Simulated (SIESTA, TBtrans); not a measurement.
# Transport through 5 atomic layers of GaAs(001), As-terminated, between Fe(100) leads (relaxed at zero bias, lead layers held), part 3 of 4

A study of how the conductance of 5 atomic layers of GaAs(001), As-terminated, between Fe(100) leads (relaxed at zero bias, lead layers held) changes with the level of theory. The current runs along the third cell vector; the first and last atoms are layers of the leads.

SIESTA 5.4.2 and TBtrans 5.4.2; PBE, numerical atomic orbitals (DZP), PseudoDojo norm-conserving files converted to PSML; other levels are named step by step (the session's first sound run).

So far. Step 3 (Bulk run of the lead): SIESTA lists orbital radii in bohr. The longest on the lead's atoms, 6.58 bohr, is 3.48 Å, so two such orbitals overlap up to 6.96 Å; the nearest atoms of layers two apart are 10.11 Å apart. The projectors of the pseudopotentials let the Hamiltonian reach a little farther than the overlap. Step 4 (The junction at zero bias, case PBE, DZP, periodic): This run is periodic; the leads' self-energies come in only at the next step.

## (5) T(E) at 0 V, case PBE, DZP, periodic

This step: PBE, numerical atomic orbitals (DZP), PseudoDojo norm-conserving files converted to PSML; Hamiltonian of the periodic cell between leads' self-energies (TBtrans 5.4.2).

With the Hamiltonian fixed, the transmission follows on an energy grid along the real axis; no further self-consistency is needed.

TBT.fdf

```
TS.Voltage 0 eV
TBT.HS DEV.TSHS
%block TBT.k
  12 0 0 0.0
  0 12 0 0.0
  0 0 1 0.0
%endblock TBT.k
%block TBT.Contour.line
  from -1.02 eV to 1.02 eV
  delta 0.04 eV
  method mid-rule
%endblock TBT.Contour.line
TBT.T.Bulk true
TBT.DOS.Gf true
TBT.T.Eig 0
TBT.Elecs.Eta 0.0001 eV
%include DEV.fdf
```

On the command line:

```
$ OMP_NUM_THREADS=1 mpirun -n 4 tbtrans TBT.fdf > periodic.tbt0.out
```

Log:

```text
[set-up: chosen lines alone; mixer, timer, moment and ruler lines and repeats of a warning are left out throughout]
                           *  WELCOME TO TBtrans  *
reinit: Reading from file TBT.fdf
reinit: System Label: DEV
tbt: Number of transport k-points = 74
tbt: Electronic temperature (reference)             =  300.0000 K
tbt: No applied bias
tbt:           >> Electrodes <<
tbt: >> Left
tbt:   Chemical shift                               =    0.000000 eV
tbt:   Electronic temperature                       =  300.000000 K
tbt:   Electrode self-energy imaginary Eta          =  0.1000E-03 eV
tbt: >> Right
tbt:   Chemical shift                               =    0.000000 eV
tbt:   Electronic temperature                       =  300.000000 K
tbt:   Electrode self-energy imaginary Eta          =  0.1000E-03 eV
ts:              >> TBtrans contour <<
 Left principal cell is perfect!
 Right principal cell is perfect!
Region (15): [A]-device
  [ 13 -- 27 ]
  [ 1 -- 12 ]
  [ 13 -- 18 ]
  [ 28 -- 39 ]
  [ 20 -- 27 ]
Region (3): [TRI] device region
tbt: [memory] sum of electrode and sparse: 20.318 MB
tbt: Estimated file size of DEV.TBT_UP.nc: 10.650 MB
[...]
Currents (ensure entire Fermi function window):
Left -> Right, V [V] / I [A]:  0.00000     V /  0.00000     A
Left -> Right, V [V] / P [W]:  0.00000     V /  0.00000     W
[...]
tbt: Estimated file size of DEV.TBT_DN.nc: 10.650 MB
[...]
Currents (ensure entire Fermi function window):
Left -> Right, V [V] / I [A]:  0.00000     V /  0.00000     A
Left -> Right, V [V] / P [W]:  0.00000     V /  0.00000     W
```

Elapsed: 31 min, on 4 MPI ranks of Arm Neoverse V2, shared host; peak memory 0.34 GiB.

Numbers from this step:

| Quantity | Value |
| --- | --- |
| transmission of spin up | 0.4624 |
| transmission of spin down | 0.09296 |
| open channels, spin up | 4.037 |
| open channels, spin down | 1.735 |
| conductance | 0.2988 G₀ |
| conductance per area | 1.45e14 S/m² |

Each spin. Transmission against energy, zero at the Fermi level:

| energy (eV) | up | down |
| --- | --- | --- |
| -1.000 | 0.515 | 0.0870 |
| -0.960 | 0.611 | 0.0692 |
| -0.880 | 0.685 | 0.108 |
| -0.840 | 0.677 | 0.137 |
| -0.800 | 0.705 | 0.103 |
| -0.720 | 0.650 | 0.133 |
| -0.680 | 0.617 | 0.185 |
| -0.640 | 0.593 | 0.184 |
| -0.560 | 0.531 | 0.213 |
| -0.520 | 0.521 | 0.214 |
| -0.440 | 0.498 | 0.216 |
| -0.400 | 0.507 | 0.226 |
| -0.360 | 0.497 | 0.253 |
| -0.280 | 0.482 | 0.307 |
| -0.240 | 0.478 | 0.241 |
| -0.200 | 0.487 | 0.249 |
| -0.120 | 0.519 | 0.0820 |
| -0.080 | 0.505 | 0.133 |
| -0.040 | 0.487 | 0.155 |
| 0.000 | 0.462 | 0.0930 |
| 0.040 | 0.449 | 0.134 |
| 0.080 | 0.428 | 0.231 |
| 0.120 | 0.400 | 0.207 |
| 0.200 | 0.465 | 0.209 |
| 0.240 | 0.519 | 0.161 |
| 0.280 | 0.507 | 0.202 |
| 0.320 | 0.546 | 0.188 |
| 0.360 | 0.526 | 0.235 |
| 0.400 | 0.505 | 0.283 |
| 0.440 | 0.488 | 0.236 |
| 0.520 | 0.515 | 0.200 |
| 0.560 | 0.524 | 0.185 |
| 0.640 | 0.570 | 0.118 |
| 0.680 | 0.596 | 0.159 |
| 0.720 | 0.583 | 0.0969 |
| 0.800 | 0.595 | 0.0692 |
| 0.840 | 0.617 | 0.159 |
| 0.880 | 0.637 | 0.206 |
| 0.960 | 0.655 | 0.242 |
| 1.000 | 0.667 | 0.241 |

At the mean Fermi level; k in fractions of b1, b2. Transmission by k, spin up, the first 40 of 74 rows:

```csv
k1,k2,weight,t
-0.4167,0,0.01389,0.9714
-0.3333,0,0.01389,1.019
-0.25,0,0.01389,0.7828
-0.1667,0,0.01389,0.1347
-0.08333,0,0.01389,1.18
0,0,0.006944,1.168
0.5,0,0.006944,0.931
-0.4167,0.08333,0.01389,0.6828
-0.3333,0.08333,0.01389,0.903
-0.25,0.08333,0.01389,1.1
-0.1667,0.08333,0.01389,0.19
-0.08333,0.08333,0.01389,1.204
0,0.08333,0.01389,1.184
0.08333,0.08333,0.01389,1.204
0.1667,0.08333,0.01389,0.19
0.25,0.08333,0.01389,1.1
0.3333,0.08333,0.01389,0.903
0.4167,0.08333,0.01389,0.6828
0.5,0.08333,0.01389,0.6516
-0.4167,0.1667,0.01389,0.1645
-0.3333,0.1667,0.01389,0.3062
-0.25,0.1667,0.01389,0.5138
-0.1667,0.1667,0.01389,1.064
-0.08333,0.1667,0.01389,0.1825
0,0.1667,0.01389,0.1187
0.08333,0.1667,0.01389,0.1825
0.1667,0.1667,0.01389,1.064
0.25,0.1667,0.01389,0.5138
0.3333,0.1667,0.01389,0.3062
0.4167,0.1667,0.01389,0.1645
0.5,0.1667,0.01389,0.1209
-0.4167,0.25,0.01389,0.08574
-0.3333,0.25,0.01389,0.07733
-0.25,0.25,0.01389,0.3921
-0.1667,0.25,0.01389,0.5317
-0.08333,0.25,0.01389,1.088
0,0.25,0.01389,0.7744
0.08333,0.25,0.01389,1.088
0.1667,0.25,0.01389,0.5317
0.25,0.25,0.01389,0.3921
```

Mulliken DOS an atom, spin up over height of the atomic layer and energy from the Fermi level.

Values in states/eV, 22 rows by 10 columns, each cell a mean:
```
0.15 0.12 0.13 0.14 0.12 0.14 0.14 0.13 0.14 0.15
0.16 0.15 0.18 0.14 0.12 0.14 0.18 0.15 0.15 0.16
0.17 0.16 0.20 0.13 0.11 0.14 0.20 0.17 0.16 0.16
0.17 0.15 0.15 0.13 0.11 0.13 0.18 0.17 0.17 0.17
0.17 0.17 0.17 0.13 0.11 0.13 0.19 0.18 0.17 0.17
0.18 0.16 0.15 0.12 0.10 0.11 0.13 0.16 0.17 0.18
0.18 0.17 0.14 0.11 0.09 0.11 0.14 0.17 0.17 0.18
0.23 0.26 0.24 0.13 0.10 0.13 0.24 0.26 0.22 0.22
0.28 0.26 0.22 0.15 0.10 0.15 0.22 0.26 0.26 0.30
0.32 0.22 0.15 0.12 0.09 0.12 0.15 0.22 0.28 0.37
0.53 0.29 0.18 0.12 0.10 0.12 0.18 0.29 0.47 0.57
0.57 0.30 0.16 0.12 0.09 0.12 0.16 0.30 0.50 0.71
0.71 0.40 0.21 0.13 0.09 0.13 0.20 0.39 0.63 0.81
0.75 0.40 0.17 0.12 0.09 0.12 0.17 0.40 0.69 0.79
0.82 0.44 0.17 0.12 0.09 0.13 0.17 0.45 0.78 0.82
0.87 0.49 0.17 0.13 0.09 0.13 0.17 0.51 0.84 0.84
0.90 0.54 0.17 0.13 0.09 0.13 0.17 0.56 0.89 0.80
0.94 0.58 0.17 0.13 0.10 0.13 0.17 0.60 0.93 0.81
1.01 0.62 0.17 0.14 0.10 0.13 0.17 0.71 1.14 0.93
1.17 0.71 0.17 0.15 0.11 0.15 0.17 0.72 1.13 0.96
1.60 0.90 0.19 0.16 0.12 0.16 0.19 0.88 1.50 1.51
2.14 1.20 0.18 0.15 0.12 0.15 0.17 1.14 1.99 2.50
```
Columns: height of the atomic layer (Å) from 9.19 to 22.6 (not evenly spaced); rows upwards: energy from the Fermi level (eV) from -1 to 1.

At the mean Fermi level; k in fractions of b1, b2. Transmission by k, spin down, the first 40 of 74 rows:

```csv
k1,k2,weight,t
-0.4167,0,0.01389,0.1508
-0.3333,0,0.01389,0.1518
-0.25,0,0.01389,0.1235
-0.1667,0,0.01389,0.6158
-0.08333,0,0.01389,0.05896
0,0,0.006944,0.0295
0.5,0,0.006944,0.1703
-0.4167,0.08333,0.01389,0.07685
-0.3333,0.08333,0.01389,0.008721
-0.25,0.08333,0.01389,0.001532
-0.1667,0.08333,0.01389,0.104
-0.08333,0.08333,0.01389,0.3921
0,0.08333,0.01389,0.06826
0.08333,0.08333,0.01389,0.3921
0.1667,0.08333,0.01389,0.104
0.25,0.08333,0.01389,0.001532
0.3333,0.08333,0.01389,0.008721
0.4167,0.08333,0.01389,0.07685
0.5,0.08333,0.01389,0.1941
-0.4167,0.1667,0.01389,0.04183
-0.3333,0.1667,0.01389,0.004597
-0.25,0.1667,0.01389,0.001866
-0.1667,0.1667,0.01389,0.09719
-0.08333,0.1667,0.01389,0.1137
0,0.1667,0.01389,0.5962
0.08333,0.1667,0.01389,0.1137
0.1667,0.1667,0.01389,0.09719
0.25,0.1667,0.01389,0.001866
0.3333,0.1667,0.01389,0.004597
0.4167,0.1667,0.01389,0.04183
0.5,0.1667,0.01389,0.07592
-0.4167,0.25,0.01389,0.002539
-0.3333,0.25,0.01389,1.20e-4
-0.25,0.25,0.01389,0.04241
-0.1667,0.25,0.01389,0.001317
-0.08333,0.25,0.01389,0.006277
0,0.25,0.01389,0.1233
0.08333,0.25,0.01389,0.006277
0.1667,0.25,0.01389,0.001317
0.25,0.25,0.01389,0.04241
```

Mulliken DOS an atom, spin down over height of the atomic layer and energy from the Fermi level.

Values in states/eV, 22 rows by 10 columns, each cell a mean:
```
0.54 0.87 0.14 0.20 0.15 0.20 0.14 0.87 0.54 0.60
0.45 0.82 0.13 0.19 0.17 0.19 0.13 0.81 0.44 0.53
0.30 0.70 0.15 0.12 0.10 0.12 0.15 0.69 0.30 0.38
0.21 0.63 0.17 0.11 0.08 0.11 0.17 0.62 0.21 0.31
0.19 0.63 0.14 0.08 0.06 0.08 0.13 0.61 0.19 0.32
0.18 0.61 0.13 0.08 0.07 0.08 0.13 0.60 0.18 0.29
0.21 0.73 0.19 0.13 0.10 0.13 0.19 0.73 0.20 0.25
0.32 1.39 0.31 0.17 0.16 0.16 0.23 0.93 0.24 0.25
0.28 1.30 0.26 0.15 0.15 0.14 0.19 0.90 0.21 0.24
0.28 1.26 0.24 0.15 0.13 0.15 0.24 1.25 0.28 0.30
0.39 1.58 0.23 0.18 0.14 0.15 0.21 1.39 0.36 0.34
0.55 1.80 0.25 0.24 0.23 0.28 0.33 2.59 0.61 0.30
0.54 1.05 0.20 0.22 0.17 0.23 0.21 1.08 0.57 0.31
0.51 0.79 0.18 0.23 0.16 0.23 0.18 0.78 0.64 0.73
0.54 0.65 0.14 0.17 0.11 0.16 0.13 0.65 0.70 0.95
0.56 0.60 0.10 0.11 0.07 0.11 0.10 0.59 0.58 0.65
0.64 0.69 0.11 0.12 0.08 0.12 0.11 0.67 0.67 0.75
0.71 0.74 0.11 0.11 0.08 0.11 0.11 0.74 0.75 0.90
0.80 0.81 0.11 0.08 0.04 0.08 0.11 0.82 0.86 1.03
0.90 0.88 0.11 0.08 0.06 0.08 0.10 0.87 0.97 1.13
0.94 0.86 0.09 0.07 0.04 0.07 0.08 0.87 1.02 1.18
0.90 0.77 0.08 0.05 0.03 0.04 0.07 0.77 0.96 1.08
```
Columns: height of the atomic layer (Å) from 9.19 to 22.6 (not evenly spaced); rows upwards: energy from the Fermi level (eV) from -1 to 1.

Each spin. The open channels of the lead by energy, zero at the Fermi level:

```
energy (eV)    up  down
     -1.000  5.36  4.30
     -0.920  5.60  5.11
     -0.800  5.14  5.37
     -0.720  4.79  5.26
     -0.600  4.65  4.98
     -0.520  4.62  4.15
     -0.440  4.48  4.02
     -0.320  4.40  3.27
     -0.240  4.23  2.40
     -0.160  4.06  2.04
     -0.040  4.15  1.73
      0.000  4.04  1.73
      0.040  3.92  1.73
      0.160  2.96  1.68
      0.240  2.46  1.57
      0.320  2.08  1.40
      0.440  1.98  1.79
      0.520  2.08  1.91
      0.600  2.13  1.83
      0.720  2.19  2.19
      0.800  2.19  2.52
      0.920  2.27  3.36
      1.000  2.27  3.75
```

Each spin; device region. Density of states against energy, zero at the Fermi level; read off at these points; values in states/eV:

| energy (eV) | up | down |
| --- | --- | --- |
| -1.000 | 17.9 | 9.41 |
| -0.960 | 20.1 | 8.96 |
| -0.920 | 16.8 | 9.48 |
| -0.800 | 10.2 | 10.0 |
| -0.720 | 10.7 | 8.89 |
| -0.600 | 8.30 | 8.26 |
| -0.520 | 8.07 | 7.40 |
| -0.440 | 7.89 | 6.54 |
| -0.320 | 7.32 | 6.45 |
| -0.240 | 6.69 | 6.83 |
| -0.160 | 6.61 | 7.09 |
| -0.040 | 5.29 | 16.3 |
| 0.000 | 4.98 | 8.66 |
| 0.040 | 5.84 | 6.99 |
| 0.160 | 3.24 | 9.33 |
| 0.240 | 3.76 | 5.03 |
| 0.320 | 3.39 | 4.96 |
| 0.440 | 2.25 | 5.15 |
| 0.520 | 2.14 | 4.09 |
| 0.600 | 2.86 | 4.62 |
| 0.720 | 2.64 | 4.13 |
| 0.800 | 2.51 | 5.46 |
| 0.920 | 2.05 | 6.97 |
| 1.000 | 2.02 | 7.68 |

The conductance is 0.299 G0. By hand: With G0 = 2e²/h = 77.48 µS, G = 0.299 × 77.48 µS = 23.1 µS, a resistance of 43.2 kΩ a cell. Per area that is a resistance of 0.00692 Ω µm².

## (6) The junction at zero bias, case basis SZP

This step: PBE, numerical atomic orbitals (SZP), PseudoDojo norm-conserving files converted to PSML; periodic run of the junction (SIESTA 5.4.2).

Changed here: basis SZP. A smaller basis is cheaper as a rule and a larger one more complete; the conductance shows what that is worth. The electrode was run again at this level first.

DEV.fdf

```
SystemLabel DEV
NumberOfAtoms 39
NumberOfSpecies 3
%block ChemicalSpeciesLabel
  1 26 Fe
  2 33 As
  3 31 Ga
%endblock ChemicalSpeciesLabel
LatticeConstant 1.0 Ang
%block LatticeVectors
  4.002224 0.000000 0.000000
  0.000000 4.002224 0.000000
  0.000000 0.000000 31.759556
%endblock LatticeVectors
AtomicCoordinatesFormat Ang
%block AtomicCoordinatesAndAtomicSpecies
  0.000000 0.000000 0.707500 1
  2.001112 2.001112 0.707500 1
  2.001112 0.000000 2.122500 1
  0.000000 2.001112 2.122500 1
  0.000000 0.000000 3.537500 1
  2.001112 2.001112 3.537500 1
  2.001112 0.000000 4.952500 1
  0.000000 2.001112 4.952500 1
  0.000000 0.000000 6.367500 1
  2.001112 2.001112 6.367500 1
  2.001112 0.000000 7.782500 1
  0.000000 2.001112 7.782500 1
  -0.000000 0.000000 9.184035 1
  2.001112 2.001112 9.187762 1
  2.001112 0.000000 10.577801 1
  -0.000000 2.001112 10.634168 1
  0.000000 0.000000 12.048653 2
  2.001112 0.000000 13.711033 3
  2.001112 2.001112 15.173393 2
  0.000000 2.001112 16.635360 3
  0.000000 -0.000000 18.298265 2
  2.001112 -0.000000 19.717200 1
  -0.000000 2.001112 19.767394 1
  0.000000 0.000000 21.163914 1
  2.001112 2.001112 21.158479 1
  2.001112 0.000000 22.570352 1
  0.000000 2.001112 22.574484 1
  0.000000 0.000000 23.977056 1
  2.001112 2.001112 23.977056 1
  2.001112 0.000000 25.392056 1
  0.000000 2.001112 25.392056 1
  0.000000 0.000000 26.807056 1
  2.001112 2.001112 26.807056 1
  2.001112 0.000000 28.222056 1
  0.000000 2.001112 28.222056 1
  0.000000 0.000000 29.637056 1
  2.001112 2.001112 29.637056 1
  2.001112 0.000000 31.052056 1
  0.000000 2.001112 31.052056 1
%endblock AtomicCoordinatesAndAtomicSpecies
%block DM.InitSpin
  1 2.50
  2 2.50
  3 2.50
  4 2.50
  5 2.50
  6 2.50
  7 2.50
  8 2.50
  9 2.50
  10 2.50
  11 2.50
  12 2.50
  13 2.50
  14 2.50
  15 2.50
  16 2.50
  22 2.50
  23 2.50
  24 2.50
  25 2.50
  26 2.50
  27 2.50
  28 2.50
  29 2.50
  30 2.50
  31 2.50
  32 2.50
  33 2.50
  34 2.50
  35 2.50
  36 2.50
  37 2.50
  38 2.50
  39 2.50
%endblock DM.InitSpin
XC.Functional GGA
XC.Authors PBE
PAO.BasisSize SZP
PAO.EnergyShift 0.01 Ry
PAO.SplitNorm 0.15
Mesh.Cutoff 300 Ry
ElectronicTemperature 300 K
Spin polarized
MaxSCFIterations 200
SCF.MustConverge true
SCF.DM.Tolerance 0.0001
SCF.H.Tolerance 0.001 eV
SCF.Mixer.Method Pulay
SCF.Mixer.Weight 0.05
SCF.Mixer.History 10
WriteMullikenPop 1
%block kgrid.MonkhorstPack
  6 0 0 0.0
  0 6 0 0.0
  0 0 2 0.0
%endblock kgrid.MonkhorstPack
%block TS.Elecs
  Left
  Right
%endblock TS.Elecs
%block TS.Elec.Left
  HS ELEC.TSHS
  DM-init bulk
  chemical-potential Left
  semi-inf-direction -A3
  electrode-position 1
  bulk true
  Eta 0.0001 eV
  Out-of-core true
  tbt.Out-of-core false
%endblock TS.Elec.Left
%block TS.Elec.Right
  HS ELEC.TSHS
  DM-init bulk
  chemical-potential Right
  semi-inf-direction +A3
  electrode-position end -1
  bulk true
  Eta 0.0001 eV
  Out-of-core true
  tbt.Out-of-core false
%endblock TS.Elec.Right
%block TS.ChemPots
  Left
  Right
%endblock TS.ChemPots
%block TS.ChemPot.Left
  mu V/2
  contour.eq
    begin
      C-Left
      T-Left
    end
%endblock TS.ChemPot.Left
%block TS.Contour.C-Left
  part circle
  from -110.0 eV + V/2 to -10 kT + V/2
  points 40
  method g-legendre
%endblock TS.Contour.C-Left
%block TS.Contour.T-Left
  part tail
  from prev to inf
  points 10
  method g-fermi
%endblock TS.Contour.T-Left
%block TS.ChemPot.Right
  mu -V/2
  contour.eq
    begin
      C-Right
      T-Right
    end
%endblock TS.ChemPot.Right
%block TS.Contour.C-Right
  part circle
  from -110.0 eV - V/2 to -10 kT - V/2
  points 40
  method g-legendre
%endblock TS.Contour.C-Right
%block TS.Contour.T-Right
  part tail
  from prev to inf
  points 10
  method g-fermi
%endblock TS.Contour.T-Right
TS.Elecs.Neglect.Principal true
TS.Contours.Eq.Pole 2.5 eV
%block TS.Contours.nEq
  neq
%endblock TS.Contours.nEq
%block TS.Contour.nEq.neq
  part line
  from -|V|/2 - 5 kT to |V|/2 + 5 kT
  delta 0.02 eV
  method mid-rule
%endblock TS.Contour.nEq.neq
Diag.ParallelOverK true
SaveElectrostaticPotential true
DM.UseSaveDM true
SolutionMethod diagon
TS.HS.Save true
```

On the command line:

```
$ OMP_NUM_THREADS=1 mpirun -n 4 siesta DEV.fdf > szp.scf0.out
```

Log:

```text
[...]
initatomlists: Number of atoms, orbitals, and projectors:     39   512   702
siesta: k-grid: Number of k-points = 46
Attempting to read DM from file... Failed...
InitMesh: MESH = 48 x 48 x 360 = 829440
[...]
iscf     Eharris(eV)        E_KS(eV)     FreeEng(eV)     dDmax    Ef(eV) dHmax(eV)
[...]
scf:   50  -128723.307043  -128723.307047  -128723.391982  0.000200 -3.962503  0.002229
   scf:   51  -128723.307039  -128723.307043  -128723.391983  0.000086 -3.962447  0.002158
   scf:   52  -128723.307043  -128723.307043  -128723.391983  0.000016 -3.962456  0.001496
   scf:   53  -128723.307040  -128723.307042  -128723.391983  0.000043 -3.962498  0.000725
[...]
SCF Convergence by DM+H criterion
max |DM_out - DM_in|         :     0.0000432511
max |H_out - H_in|      (eV) :     0.0007254598
SCF cycle converged after 53 iterations
siesta:         Total = -128723.307042
siesta:         Fermi =      -3.962498
Job completed
```

Wall time 12 min (4 MPI ranks); peak memory 1.5 GiB.

This step gave:

| Property | Result |
| --- | --- |
| free energy | -128723.3920 eV |
| Fermi energy | -3.962 eV |
| orbitals | 512 |

Mulliken moment by element, in μB:

```
element  atoms   mean  spread (r.m.s.)  least  largest
     Fe     34   2.21             0.13   2.09     2.55
     As      3  -0.08             0.07  -0.12     0.02
     Ga      2  -0.03             0.00  -0.03    -0.03
```

The atoms farthest from the mean of their element:

```csv
atom,"x, y, z (Å)",Mulliken moment (μB)
Fe16,"0.00, 2.00, 10.63",2.55
Fe23,"0.00, 2.00, 19.77",2.55
Fe22,"2.00, 0.00, 19.72",2.55
Fe15,"2.00, 0.00, 10.58",2.54
Fe29,"2.00, 2.00, 23.98",2.09
Fe10,"2.00, 2.00, 6.37",2.11
As19,"2.00, 2.00, 15.17",0.02
Fe37,"2.00, 2.00, 29.64",2.12
```

The largest force on an atom between the electrode layers is 0.44 eV/Å.

(Continued in part 4 of 4.)

[Logs are printed without paths, hosts, clocks, repeated set-up lines and the standing remarks that a program may print on its own settings, such as how far it seeks lower states.]

[Hosts, paths, dates, database ids (printed as entryN), source tags and the programs' standing remarks are cut or masked in the printed files.]

[The hand estimate by Mott's formula is printed only where it lies within 25 % of the full integral.]
